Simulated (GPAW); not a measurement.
# Os chain with an O atom bridging one bond: current against bias, fitted and tested on a withheld row

System: Os chain with an O atom bridging one bond, 14 Os and 1 O in the cell. Cell as run: a = 9.000, b = 9.000, c = 32.120 Å, angles 90.0, 90.0, 90.0°, 15 atoms. From the study “Settings that the conductance of an Os chain with an O atom bridging one bond needs”.

Method: GPAW LCAO, PAW setups; Landauer transmission from Green's functions with principal layers (ASE), zero bias; GPAW LCAO, PAW setups; Landauer transmission from Green's functions with principal layers (ASE), zero bias (GPAW 26.7.0). Settings shared by all rows: DZP basis, PBE, grid spacing 0.18 Å, smearing width 0.1 eV, energies (-2, 2, 0.05) eV, broadening 0.0001 eV, 1×1×3 SCF mesh, 10 k-points along the leads, period 11.4 Å, temperature 300 K. This run has no spin polarisation, although Os can carry a moment. The geometry was built from estimated bond lengths and not relaxed, so the numbers describe this model structure. The run had no spin polarisation, so a magnetic state, which chains and small molecules with open shells often have, wasn't tested. Spin-orbit coupling is left out, which matters for the heavy atoms here. The currents use the zero-bias T(E) throughout, which holds only while the bias is small against the distance to the nearest feature.

Current through one cell, from the zero-bias transmission. not self-consistent under bias; the bias window is split evenly.

The table, with one value held back:

| bias (V) | current (μA) |
| --- | --- |
| 0.1 | 33.9 |
| 0.2 | 67.7 |
| 0.5 | 167.5 |
| 1 | ? |
| 1.5 | 456.6 |
| 2 | 590.8 |

Choose a law, fit it, and give the withheld current (bias = 1 V).

**Law.** With a transmission fixed at zero bias and a window split evenly, the current is odd in the bias: the first term is the conductance and the next ones follow the change of the transmission across the window. In symbols, I = c1 V + c3 V³ + c5 V⁵, with current in μA.

**Fit.** Least squares on 5 rows gives c1 = 340.126, c3 = -21.913 and c5 = 2.6827.

| bias (V) | computed | fit | computed − fit |
| --- | --- | --- | --- |
| 0.1 | 33.9 | 33.99 | -0.09 |
| 0.2 | 67.7 | 67.85 | -0.15 |
| 0.5 | 167.5 | 167.41 | 0.09 |
| 1.5 | 456.6 | 456.60 | 0.00 |
| 2 | 590.8 | 590.79 | 0.01 |

In this fit the linear term is a conductance of 4.39 G₀ (G₀ = 77.48 μS).

**Prediction.** At bias = 1 V the law predicts 320.90 μA. The computed value is 319.2 μA, 1.70 below the prediction (0.5 % of it). The row lies between fitted rows, so this is an interpolation. The miss is 19 times the rms residual of the fit, 0.09.

Cost of the run (GPAW, transmission, PBE, LCAO, Os14O, 15 atoms, k-mesh 1×1×3, basis dzp, transverse mesh 1×1): 2.7 min of wall time on 1 thread of Arm Neoverse V2, shared host.

[Hosts, paths, dates, database ids (printed as entryN), source tags and the programs' standing remarks are cut or masked in the printed files.]
